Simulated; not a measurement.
# InCl3 monolayer in a perpendicular field, part 3 of 4

Wanted: the out-of-plane response of the InCl3 monolayer. A positive field points along +c.

Plane-wave DFT, PBE-D4, built-in PAW (the session's first sound run).

So far. Step 7 (Single point, field 0.25 V/Å): The dipole is 0.201 e·Å, and the gap 3.832 eV. Step 8 (Atoms held, field -0.25 V/Å): The dipole is -0.201 e·Å, and the gap 3.832 eV.

### Step 9. Response, atoms held

This step: plane-wave DFT, PBE-D4, built-in PAW; response to a field along the normal, atoms held.

The dipoles give the slope, and the difference of two potentials shows where the field is screened.

Numbers from this step:

* equivalent conductor thickness p/(ε₀AE): 4.020 Å
* distance between the outer atoms: 2.914 Å

Table of dipole of the cell by applied field:

```
applied field (V/Å)  dipole of the cell (e·Å)
             -0.250                    -0.201
             -0.030                   -0.0241
              0.000                   -4.4e-7
              0.030                    0.0241
              0.150                     0.120
              0.250                     0.201
```

Local field over the applied field, running mean. From the potentials at -0.03 and 0.03 V/Å; running mean over 2.5 Å. The local field over applied field by z:

```
z (Å)  local field over applied field
  4.5                           1.000
  5.0                           0.999
  5.5                           0.996
  6.0                           0.986
  6.5                           0.955
  7.0                           0.878
  7.5                           0.744
  8.0                           0.582
  8.5                           0.422
  9.0                           0.300
  9.5                           0.234
 10.0                           0.213
 10.5                           0.208
 11.0                           0.215
 11.5                           0.241
 12.0                           0.317
 12.5                           0.447
 13.0                           0.610
 13.5                           0.771
 14.0                           0.896
 14.5                           0.963
 15.0                           0.988
 15.5                           0.997
 16.0                           0.999
 16.5                           1.000
```

Electrons, planar mean, per unit field. Table of induced electron density by z:

```
z (Å)  induced electron density (e/Å³ per V/Å)
 4.07                                   2.8e-7
 4.36                                   6.4e-7
 4.79                                   2.1e-6
 5.08                                   4.8e-6
 5.52                                   1.6e-5
 5.81                                   3.4e-5
 6.10                                   7.2e-5
 6.54                                   2.1e-4
 6.83                                   4.2e-4
 7.12                                   7.9e-4
 7.55                                  0.00187
 7.84                                  0.00291
 8.28                                  0.00355
 8.57                                  0.00239
 8.86                                  0.00126
 9.29                                   1.8e-4
 9.59                                  -7.9e-4
 9.88                                 -0.00139
10.31                                  -3.9e-4
10.60                                   3.9e-4
11.04                                  0.00139
11.33                                   7.9e-4
11.62                                  -1.8e-4
12.05                                 -0.00126
12.34                                 -0.00239
12.64                                 -0.00355
13.07                                 -0.00291
13.36                                 -0.00187
13.80                                  -7.9e-4
14.09                                  -4.2e-4
14.38                                  -2.1e-4
14.81                                  -7.2e-5
15.10                                  -3.4e-5
15.39                                  -1.6e-5
15.83                                  -4.8e-6
16.12                                  -2.1e-6
16.56                                  -6.4e-7
16.85                                  -2.8e-7
```

The smaller of the gaps on the path and on the k-mesh, counted as 0 under 0.03 eV; in a wide-gap layer a fall can come from a state in the tilted vacuum. Table of gap by applied field:

```csv
applied field (V/Å),gap (eV)
-0.250,3.83
-0.030,3.86
0.000,3.86
0.030,3.86
0.150,3.85
0.250,3.83
```

By hand: between -0.03 and 0.03 V/Å the dipole changes by 0.04815 e·Å, a slope of 0.8025 e·Å²/V. A perfect conductor of thickness t has p = ε₀AEt, so t = 180.95 × 0.8025 / 36.125 = 4.02 Å (e/ε₀ = 180.95 V·Å, A in Å²).

The induced dipole is that of a conductor 4.02 Å thick.

### Step 10. Field on, atoms free, field 0.1 V/Å

This step: plane-wave DFT, PBE-D4, built-in PAW.

Now the atoms may follow the field. A weak field makes forces of meV/Å to tens of meV/Å, so the force tolerance is set well below the usual one.

The input, input.yaml:

```yaml
crystal:
  lattice:
    - [6.4585852738, 0.0, 0.0]
    - [-3.2292926369, 5.5932989197, 0.0]
    - [0.0, 0.0, 20.9136848126]
  atoms:
    - { symbol: Cl, position: [0.6471219803, 0.0, 0.4303402332] }
    - { symbol: Cl, position: [0.0, 0.6471219803, 0.4303402332] }
    - { symbol: Cl, position: [0.3528780197, 0.3528780197, 0.4303402332] }
    - { symbol: In, position: [0.3333333333, 0.6666666667, 0.5] }
    - { symbol: In, position: [0.6666666667, 0.3333333333, 0.5] }
    - { symbol: Cl, position: [0.3528780197, 0.0, 0.5696597668] }
    - { symbol: Cl, position: [0.0, 0.3528780197, 0.5696597668] }
    - { symbol: Cl, position: [0.6471219803, 0.6471219803, 0.5696597668] }
kpoints:
  mp_grid: { grid: [6, 6, 1] }
hamiltonian:
  xc: pbe
  dispersion: d4
scf:
  occupations: { method: fermi_dirac, width: 0.02585 }
  convergence: { dr2_threshold: 1.0e-10 }
efield:
  axis: 3
  dipole_correction: true
  ramp_position: 0.97
  ramp_width: 0.06
  amplitude: 0.1
relax:
  f_tol: 0.001
  max_steps: 60
output:
  write_potential: true
  write_density: true
  volumetric_format: npy
```

Started as:

```console
dft run input.yaml --threads 4 --pin off --max-ram 6144MiB --backend cpu --events-out ev --progress --plain --runs-dir out
```

Numbers of over 12 decimals in the logs are rounded to 6 here.

Output:

```text
[...]
Crystal: 8 atoms, lattice volume = 755.503 Å³
Basis set: ecut = 420 eV, 14805 PW (Γ), exchange–correlation on 90×90×288 points (8 copies of the dense FFT grid, shifted against one another)
Bands: 42, of which v1, the nominal top of the filled ones, is band 34 counted from 1 (33 counted from 0)
Symmetry: 6 space group operations
k-points: 7 of 36 (time reversal used)
[...]
SCF iter   1: F=—  HF=-17684.252162 eV  |F-HF|=—  |Δ(HF+E_count)|=         —  Δρ=1.85e-2  dr2=4.41e0  ethr=3.10e-3  p=0.092 e·Å  D=2.21e-2 V/Å  ΔV_dip=-0.46 eV  dr2_dipole=2.75e-4  V_vac-E_F(+/−)=7.19/5.79 eV  ⟨swp⟩=8.9  Hψ=1375  notcnv=0
[...]
SCF iter  11: F=-17682.845870 eV  HF=-17682.845870 eV  |F-HF|=3.27e-11  |Δ(HF+E_count)|=  5.97e-10  Δρ=8.33e-8  dr2=4.69e-11  ethr=1.00e-12  p=0.080 e·Å  D=1.92e-2 V/Å  ΔV_dip=-0.40 eV  dr2_dipole=4.75e-13  V_vac-E_F(+/−)=6.91/5.45 eV  ⟨swp⟩=7.0  Hψ=1635  notcnv=0
SCF 1 converged in 11 iterations: F = -17682.845870 eV  dr2 = 4.69e-11
[...]
relax step   1: F+E_penalty+E_count = -17682.84586992 eV  Δ(F+E_penalty+E_count) = +0.000e0 eV  max|allowed force component| = 7.534e-2 eV/Å  Δτ_max = 0.0000 Å  (11 SCF iters, accepted)
[...]
SCF iter   8: F=-17682.846218 eV  HF=-17682.846218 eV  |F-HF|=2.18e-11  |Δ(HF+E_count)|=  2.55e-11  Δρ=5.05e-8  dr2=3.75e-11  ethr=1.00e-12  p=0.091 e·Å  D=2.19e-2 V/Å  ΔV_dip=-0.46 eV  dr2_dipole=4.00e-12  V_vac-E_F(+/−)=6.88/5.47 eV  ⟨swp⟩=7.0  Hψ=1622  notcnv=0
SCF 2 converged in 8 iterations: F = -17682.846218 eV  dr2 = 3.75e-11
relax step   2: F+E_penalty+E_count = -17682.84621773 eV  Δ(F+E_penalty+E_count) = -3.478e-4 eV  max|allowed force component| = 2.876e-2 eV/Å  Δτ_max = 0.0063 Å  (8 SCF iters, accepted)
SCF iter   1: F=—  HF=-17682.846317 eV  |F-HF|=—  |Δ(HF+E_count)|=         —  Δρ=6.37e-5  dr2=9.06e-5  ethr=1.07e-6  p=0.091 e·Å  D=2.19e-2 V/Å  ΔV_dip=-0.46 eV  dr2_dipole=1.86e-5  V_vac-E_F(+/−)=6.88/5.47 eV  ⟨swp⟩=2.0  Hψ=641  notcnv=0  defer=20
[...]
SCF iter   7: F=-17682.846274 eV  HF=-17682.846274 eV  |F-HF|=3.64e-11  |Δ(HF+E_count)|=  2.07e-10  Δρ=3.23e-8  dr2=1.27e-11  ethr=1.00e-12  p=0.088 e·Å  D=2.12e-2 V/Å  ΔV_dip=-0.44 eV  dr2_dipole=1.37e-12  V_vac-E_F(+/−)=6.89/5.47 eV  ⟨swp⟩=7.0  Hψ=1605  notcnv=0
SCF 3 converged in 7 iterations: F = -17682.846274 eV  dr2 = 1.27e-11
relax step   3: F+E_penalty+E_count = -17682.84627375 eV  Δ(F+E_penalty+E_count) = -5.602e-5 eV  max|allowed force component| = 1.566e-4 eV/Å  Δτ_max = 0.0016 Å  (7 SCF iters, accepted)
[...]
the band table was solved once a step of the walk had ended and its energy, with any forces and stress, was formed, with the checks that follow a solve (1989 applications of the Hamiltonian). They found nothing against the state; the energy, forces and stress were not computed again (output.eigenvalues in the input reference)
[...]
SCF converged after 7 iterations
Free energy (F): -17682.846274 eV
[...]
Internal energy: -17682.846274 eV  (E = F + TS)
E sigma→0 (E₀):  -17682.846274 eV
Fermi energy:    -3.365895 eV
Dipole field:    D = 0.021154 V/Å  (p = 0.088323 e·Å, saw-weighted, corrected)
Work function:   not extracted (applied field tilts the vacuum); planar V_es + V_field profile in the machine report
[...]
--- Forces (eV/Å), atoms counted from 1 ---
  atom   1  Cl    -0.00013288     0.00000000     0.00002102
  atom   2  Cl     0.00006644    -0.00011508     0.00002102
  atom   3  Cl     0.00006644     0.00011508     0.00002102
  atom   4  In    -0.00000000     0.00000000    -0.00015630
  atom   5  In    -0.00000000    -0.00000000    -0.00015630
  atom   6  Cl    -0.00012300     0.00000000     0.00008389
  atom   7  Cl     0.00006150    -0.00010652     0.00008389
  atom   8  Cl     0.00006150     0.00010652     0.00008389
  max |Σ_I F_I| component: 2.13e-6 eV/Å
--- Band table (eV; the first three rows and the last of 7) ---
  k-point 0: bands = [... 30 lower, -5.4549, -5.4549, -5.3485, -5.3485, -1.4735, -1.0175, 1.2639, 2.2278, ... 4 higher]
  k-point 1: bands = [... 30 lower, -5.6309, -5.5358, -5.3808, -5.3559, -1.3288, -1.0326, 1.5212, 2.2242, ... 4 higher]
  k-point 2: bands = [... 30 lower, -5.5599, -5.4578, -5.4467, -5.4417, -1.1609, -1.0391, 1.9660, 2.1959, ... 4 higher]
  k-point 6: bands = [... 30 lower, -5.6682, -5.4480, -5.3489, -5.3489, -1.1199, -1.1199, 1.8405, 1.8405, ... 4 higher]
--- Relaxed structure (3 steps of the walk, 3 accepted, 0 SCFs on fresh bases) ---
  F+E_penalty+E_count = -17682.84627375 eV   max|allowed force component| = 1.566e-4 eV/Å
  atoms:
    - { symbol: Cl, position: [0.646715, 0, 0.430268] }
    - { symbol: Cl, position: [-5.551115123125783e-17, 0.646715, 0.430268] }
    - { symbol: Cl, position: [0.353285, 0.353285, 0.430268] }
    - { symbol: In, position: [0.333333, 0.666667, 0.500222] }
    - { symbol: In, position: [0.666667, 0.333333, 0.500222] }
    - { symbol: Cl, position: [0.352488, 0, 0.569584] }
    - { symbol: Cl, position: [2.7755575615628914e-17, 0.352488, 0.569584] }
    - { symbol: Cl, position: [0.647512, 0.647512, 0.569584] }
```

Wall time 7.2 s (4 threads of Intel Xeon 6975P-C (Granite Rapids), shared host); peak memory 1.2 GiB; 27 s of CPU time.

Hardly anything moved in the relaxation; the energy changed by under 0.2 meV an atom.

Numbers from this step:

```yaml
gap_on_the_k_mesh: 3.867 eV
dipole_along_the_normal: 0.08832 e·Å
```

The relaxation took 3 steps and lowered the energy by 4.0e-4 eV; the largest force on the free atoms ends at 1.6e-4 eV/Å.

The dipole is 0.0883 e·Å, and the gap on the mesh 3.867 eV.

### Step 11. Relaxing in the field, field -0.1 V/Å

The opposite sign, again from the field-free geometry; the difference of the two cancels what relaxes without a field.

Changes to input.yaml since step 10:

```diff
@@ -27,3 +27,3 @@
   ramp_width: 0.06
-  amplitude: 0.1
+  amplitude: -0.1
 relax:
```

Output:

```text
[...]
Crystal: 8 atoms, lattice volume = 755.503 Å³
Basis set: ecut = 420 eV, 14805 PW (Γ), exchange–correlation on 90×90×288 points (8 copies of the dense FFT grid, shifted against one another)
Bands: 42, of which v1, the nominal top of the filled ones, is band 34 counted from 1 (33 counted from 0)
Symmetry: 6 space group operations
k-points: 7 of 36 (time reversal used)
[...]
atoms:
    - { symbol: Cl, position: [0.647512, 0, 0.430416] }
    - { symbol: Cl, position: [0.0, 0.647512, 0.430416] }
    - { symbol: Cl, position: [0.352488, 0.352488, 0.430416] }
    - { symbol: In, position: [0.333333, 0.666667, 0.499778] }
    - { symbol: In, position: [0.666667, 0.333333, 0.499778] }
    - { symbol: Cl, position: [0.353285, 0, 0.569732] }
    - { symbol: Cl, position: [-2.7755575615628914e-17, 0.353285, 0.569732] }
    - { symbol: Cl, position: [0.646715, 0.646715, 0.569732] }
[key lines of the parts left out:]
SCF converged after 7 iterations
Free energy (F): -17682.846274 eV
Fermi energy:    -3.365895 eV
Dipole field:    D = -0.021154 V/Å  (p = -0.088323 e·Å, saw-weighted, corrected)
```

It took 7.2 s on 4 threads; peak memory 1.2 GiB; 27 s of CPU time.

Hardly anything moved in the relaxation; the energy changed by under 0.2 meV an atom.

Numbers from this step:

| Quantity | Value |
| --- | --- |
| dipole along the normal | -0.08832 e·Å |

The relaxation took 3 steps and lowered the energy by 4.0e-4 eV; the largest force on the free atoms ends at 1.6e-4 eV/Å.

The dipole is -0.0883 e·Å, and the gap on the mesh 3.867 eV.

### Step 12. Response, atoms relaxed

This step: plane-wave DFT, PBE-D4, built-in PAW; response to a field along the normal, atoms relaxed.

The same analysis on the two relaxed runs holds the ionic part too; their mesh is coarser, so small differences from the held value can come from that.

Numbers from this step:

| Property | Result |
| --- | --- |
| equivalent conductor thickness p/(ε₀AE) | 4.424 Å |

Table of dipole of the cell by applied field:

```csv
applied field (V/Å),dipole of the cell (e·Å)
-0.1000,-0.0883
0.1000,0.0883
```

Local field over the applied field, running mean. From the potentials at -0.1 and 0.1 V/Å; running mean over 2.5 Å. Local field over applied field against z:

| z (Å) | local field over applied field |
| --- | --- |
| 4.5 | 1.000 |
| 5.0 | 0.999 |
| 5.5 | 0.996 |
| 6.0 | 0.984 |
| 6.5 | 0.946 |
| 7.0 | 0.824 |
| 7.5 | 0.725 |
| 8.0 | 0.694 |
| 8.5 | 0.625 |
| 9.0 | 0.315 |
| 9.5 | 0.0811 |
| 10.0 | -0.143 |
| 10.5 | -0.154 |
| 11.0 | -0.112 |
| 11.5 | 0.116 |
| 12.0 | 0.369 |
| 12.5 | 0.663 |
| 13.0 | 0.698 |
| 13.5 | 0.733 |
| 14.0 | 0.853 |
| 14.5 | 0.957 |
| 15.0 | 0.987 |
| 15.5 | 0.997 |
| 16.0 | 0.999 |
| 16.5 | 1.000 |

Electrons, planar mean, per unit field. Induced electron density against z:

```csv
z (Å),induced electron density (e/Å³ per V/Å)
4.07,3.3e-7
4.50,8.4e-7
4.94,3.4e-6
5.37,1.1e-5
5.81,3.5e-5
6.25,1.1e-4
6.68,3.2e-4
7.12,9.4e-4
7.55,0.00263
7.99,0.00682
8.42,0.0104
8.86,7.6e-4
9.29,-0.00609
9.73,-0.0295
10.17,-0.0464
10.75,0.0464
11.18,0.0295
11.62,0.00609
12.05,-7.6e-4
12.49,-0.0104
12.93,-0.00682
13.36,-0.00263
13.80,-9.4e-4
14.23,-3.2e-4
14.67,-1.1e-4
15.10,-3.5e-5
15.54,-1.1e-5
15.98,-3.4e-6
16.41,-8.4e-7
16.85,-3.3e-7
```

The induced dipole is that of a conductor 4.42 Å thick.

### Step 13. With spin-orbit coupling, k-mesh 6×6×1

This step: plane-wave DFT, PBE, fully relativistic PAW with spin-orbit coupling.

Heavy atoms split their bands by spin-orbit coupling, so this run uses fully relativistic files and two-component states.

Changes to input.yaml since step 11:

```diff
@@ -16,8 +16,12 @@
   mp_grid: { grid: [6, 6, 1] }
+  band_path: { path: [[0, 0, 0], [0.12, 0, 0]], npoints: 24 }
 hamiltonian:
   xc: pbe
-  dispersion: d4
+  pseudopotentials: { kind: paw_fr }
+magnetization:
+  noncollinear: true
+  spin_orbit: true
 scf:
   occupations: { method: fermi_dirac, width: 0.02585 }
-  convergence: { dr2_threshold: 1.0e-10 }
+  convergence: { dr2_threshold: 1.0e-09 }
 efield:
@@ -27,6 +31,3 @@
   ramp_width: 0.06
-  amplitude: -0.1
-relax:
-  f_tol: 0.001
-  max_steps: 60
+  amplitude: 0
 output:
```

Output:

```text
[...]
non-collinear run that drives no moment, with spin-orbit: no starting moment large enough to seed its density (crystal.atoms[].spin), no starting occupations that ask for one, no magnetisation constraint and no magnetic field, so the semilocal B_xc is pinned to zero
Crystal: 8 atoms, lattice volume = 755.503 Å³
Basis set: ecut = 420 eV, 14805 PW (Γ)
Bands: 84, of which v1, the nominal top of the filled ones, is band 68 counted from 1 (67 counted from 0)
Symmetry: 6 space group operations + 6 with time reversal
k-points: 7 of 36 (time reversal used)
Projection manifold: j_resolved (fully-relativistic pseudo-atomic orbitals)
[...]
SCF iter   1: F=—  HF=-17686.856304 eV  |F-HF|=—  |Δ(HF+E_count)|=         —  Δρ=1.85e-2  dr2=4.40e0  dr2_m=0.00e0 (ungated)  ethr=3.10e-3  |M|=0.00e0 ∫|m|=0.00e0 μB  |m|>n=0.0e0 m-floor=0.0e0 τ_xc=0.0e0  β_m=0.30  p=0.000 e·Å  D=3.96e-15 V/Å  ΔV_dip=-0.00 eV  dr2_dipole=3.76e-10  V_vac-E_F(+/−)=6.50/6.50 eV  ⟨swp⟩=10.6  Hψ=3471  notcnv=0  defer=11
[...]
spin=Noncollinear: Resta preconditioning applied to the charge; magnetization (m_x, m_y, m_z) channels mix plain (no charge-response kernel on spin).
SCF iter   2: F=—  HF=-17685.691458 eV  |F-HF|=—  |Δ(HF+E_count)|=    1.16e0  Δρ=1.12e-2  dr2=1.06e0  dr2_m=0.00e0 (ungated)  ethr=3.10e-3  |M|=0.00e0 ∫|m|=0.00e0 μB  |m|>n=0.0e0 m-floor=0.0e0 τ_xc=0.0e0  β_m=0.44  p=0.000 e·Å  D=2.76e-6 V/Å  ΔV_dip=-0.00 eV  dr2_dipole=7.82e-11  V_vac-E_F(+/−)=6.43/6.43 eV  ⟨swp⟩=2.0  Hψ=932  notcnv=0  defer=81
[...]
SCF iter  10: F=-17685.447488 eV  HF=-17685.447488 eV  |F-HF|=3.27e-11  |Δ(HF+E_count)|=   1.22e-8  Δρ=3.12e-7  dr2=8.13e-10  dr2_m=0.00e0 (ungated)  ethr=1.47e-12  |M|=0.00e0 ∫|m|=0.00e0 μB  |m|>n=0.0e0 m-floor=0.0e0 τ_xc=0.0e0  p=-0.000 e·Å  D=-1.28e-6 V/Å  ΔV_dip=0.00 eV  dr2_dipole=7.88e-11  V_vac-E_F(+/−)=6.19/6.19 eV  ⟨swp⟩=18.0  Hψ=3139  notcnv=0
SCF 1 converged in 10 iterations: F = -17685.447488 eV  dr2 = 8.13e-10
[...]
SCF converged after 10 iterations
Magnetization: |M| = 0.0000 μB,  M = (+0.0000, +0.0000, +0.0000) μB
Absolute magnetization: 0.0000 μB (∫|m|)
  site 0: m = (+0.0000, +0.0000, +0.0000) μB, |m| = 0.0000 μB  (R = 1.05 Å)
  site 1: m = (+0.0000, +0.0000, +0.0000) μB, |m| = 0.0000 μB  (R = 1.05 Å)
  site 2: m = (+0.0000, +0.0000, +0.0000) μB, |m| = 0.0000 μB  (R = 1.05 Å)
  site 3: m = (+0.0000, +0.0000, +0.0000) μB, |m| = 0.0000 μB  (R = 1.05 Å)
  site 4: m = (+0.0000, +0.0000, +0.0000) μB, |m| = 0.0000 μB  (R = 1.05 Å)
  site 5: m = (+0.0000, +0.0000, +0.0000) μB, |m| = 0.0000 μB  (R = 1.05 Å)
  site 6: m = (+0.0000, +0.0000, +0.0000) μB, |m| = 0.0000 μB  (R = 1.05 Å)
  site 7: m = (+0.0000, +0.0000, +0.0000) μB, |m| = 0.0000 μB  (R = 1.05 Å)
Free energy (F): -17685.447488 eV
[...]
Internal energy: -17685.447488 eV  (E = F + TS)
E sigma→0 (E₀):  -17685.447488 eV
Fermi energy:    -3.360304 eV
Dipole field:    D = 0.000005 V/Å  (p = 0.000020 e·Å, saw-weighted, corrected)
Work function:   Φ+ = 6.1872 eV   Φ− = 6.1873 eV
[...]
--- Band table (eV; the first three rows and the last of 7) ---
  k-point 0: bands = [... 64 lower, -5.3808, -5.3808, -5.3142, -5.3142, -1.4702, -1.4702, -1.0141, -1.0141, ... 12 higher]
  k-point 1: bands = [... 64 lower, -5.3820, -5.3820, -5.3445, -5.3445, -1.3255, -1.3255, -1.0293, -1.0293, ... 12 higher]
  k-point 2: bands = [... 64 lower, -5.4482, -5.4482, -5.4230, -5.4230, -1.1577, -1.1577, -1.0358, -1.0358, ... 12 higher]
  k-point 6: bands = [... 64 lower, -5.3535, -5.3535, -5.3315, -5.3315, -1.1202, -1.1202, -1.1133, -1.1133, ... 12 higher]
```

It took 75 s on 4 threads; peak memory 4.4 GiB; 4.9 min of CPU time.

This step gave:

* gap on the k-mesh: 3.844 eV
* dipole along the normal: 2.03e-5 e·Å
* gap along the path: 3.844 eV
* smallest direct gap along the path: 3.844 eV
* ionisation energy, upper face: 8.141 eV
* electron affinity, upper face: 4.297 eV
* gap, the smaller of path and mesh: 3.844 eV

The electronic bands at the labelled points (eV, zero at the Fermi level of the run, which the smearing sets inside the gap):

```csv
point,band 65,band 66,band 67,band 68,band 69,band 70,band 71,band 72
Γ,-2.02,-2.02,-1.95,-1.95,1.89,1.89,2.35,2.35
halfway,-2.01,-2.01,-1.96,-1.96,1.91,1.91,2.34,2.34
end,-2.01,-2.01,-1.97,-1.97,1.97,1.97,2.34,2.34
```

The gap is 3.84 eV, with the valence edge 8.14 eV and the conduction edge 4.30 eV under the upper vacuum level.

### Step 14. With spin-orbit coupling, k-mesh 6×6×1, field 0.2 V/Å

The same in a field along the normal.

Changes to input.yaml since step 13:

```diff
@@ -31,3 +31,3 @@
   ramp_width: 0.06
-  amplitude: 0
+  amplitude: 0.2
 output:
```

Output:

```text
[...]
Crystal: 8 atoms, lattice volume = 755.503 Å³
Basis set: ecut = 420 eV, 14805 PW (Γ)
Bands: 84, of which v1, the nominal top of the filled ones, is band 68 counted from 1 (67 counted from 0)
Symmetry: 6 space group operations + 6 with time reversal
k-points: 7 of 36 (time reversal used)
[...]
k-point 1: bands = [... 64 lower, -5.3895, -5.3767, -5.3283, -5.3226, -1.3281, -1.3277, -1.0307, -1.0307, ... 12 higher]
  k-point 2: bands = [... 64 lower, -5.4473, -5.4347, -5.4103, -5.3955, -1.1594, -1.1593, -1.0375, -1.0372, ... 12 higher]
  k-point 6: bands = [... 64 lower, -5.3479, -5.3453, -5.3252, -5.3252, -1.1220, -1.1214, -1.1148, -1.1148, ... 12 higher]
[key lines of the parts left out:]
SCF converged after 11 iterations
Magnetization: |M| = 0.0000 μB,  M = (+0.0000, +0.0000, +0.0000) μB
Free energy (F): -17685.463541 eV
Fermi energy:    -3.355836 eV
Dipole field:    D = 0.038453 V/Å  (p = 0.160547 e·Å, saw-weighted, corrected)
```

The job ended after 80 s (4 threads; peak memory 4.4 GiB; 5.2 min of CPU time).

This step gave:

- gap on the k-mesh: 3.818 eV
- dipole along the normal: 0.1605 e·Å
- gap along the path: 3.818 eV
- smallest direct gap along the path: 3.818 eV
- gap, the smaller of path and mesh: 3.818 eV

The dipole is 0.161 e·Å, and the gap 3.818 eV.

(Continued in part 4 of 4.)

[Logs are printed without paths, hosts, clocks, repeated set-up lines and the standing remarks that a program may print on its own settings, such as how far it seeks lower states.]

[Hosts, paths, dates, database ids (printed as entryN), source tags and the programs' standing remarks are cut or masked in the printed files.]

[Maps of the electrostatic potential energy from the program leave out the sawtooth potential of an applied field or a dipole correction, so their vacuum need not be flat; planar profiles and work functions include it.]
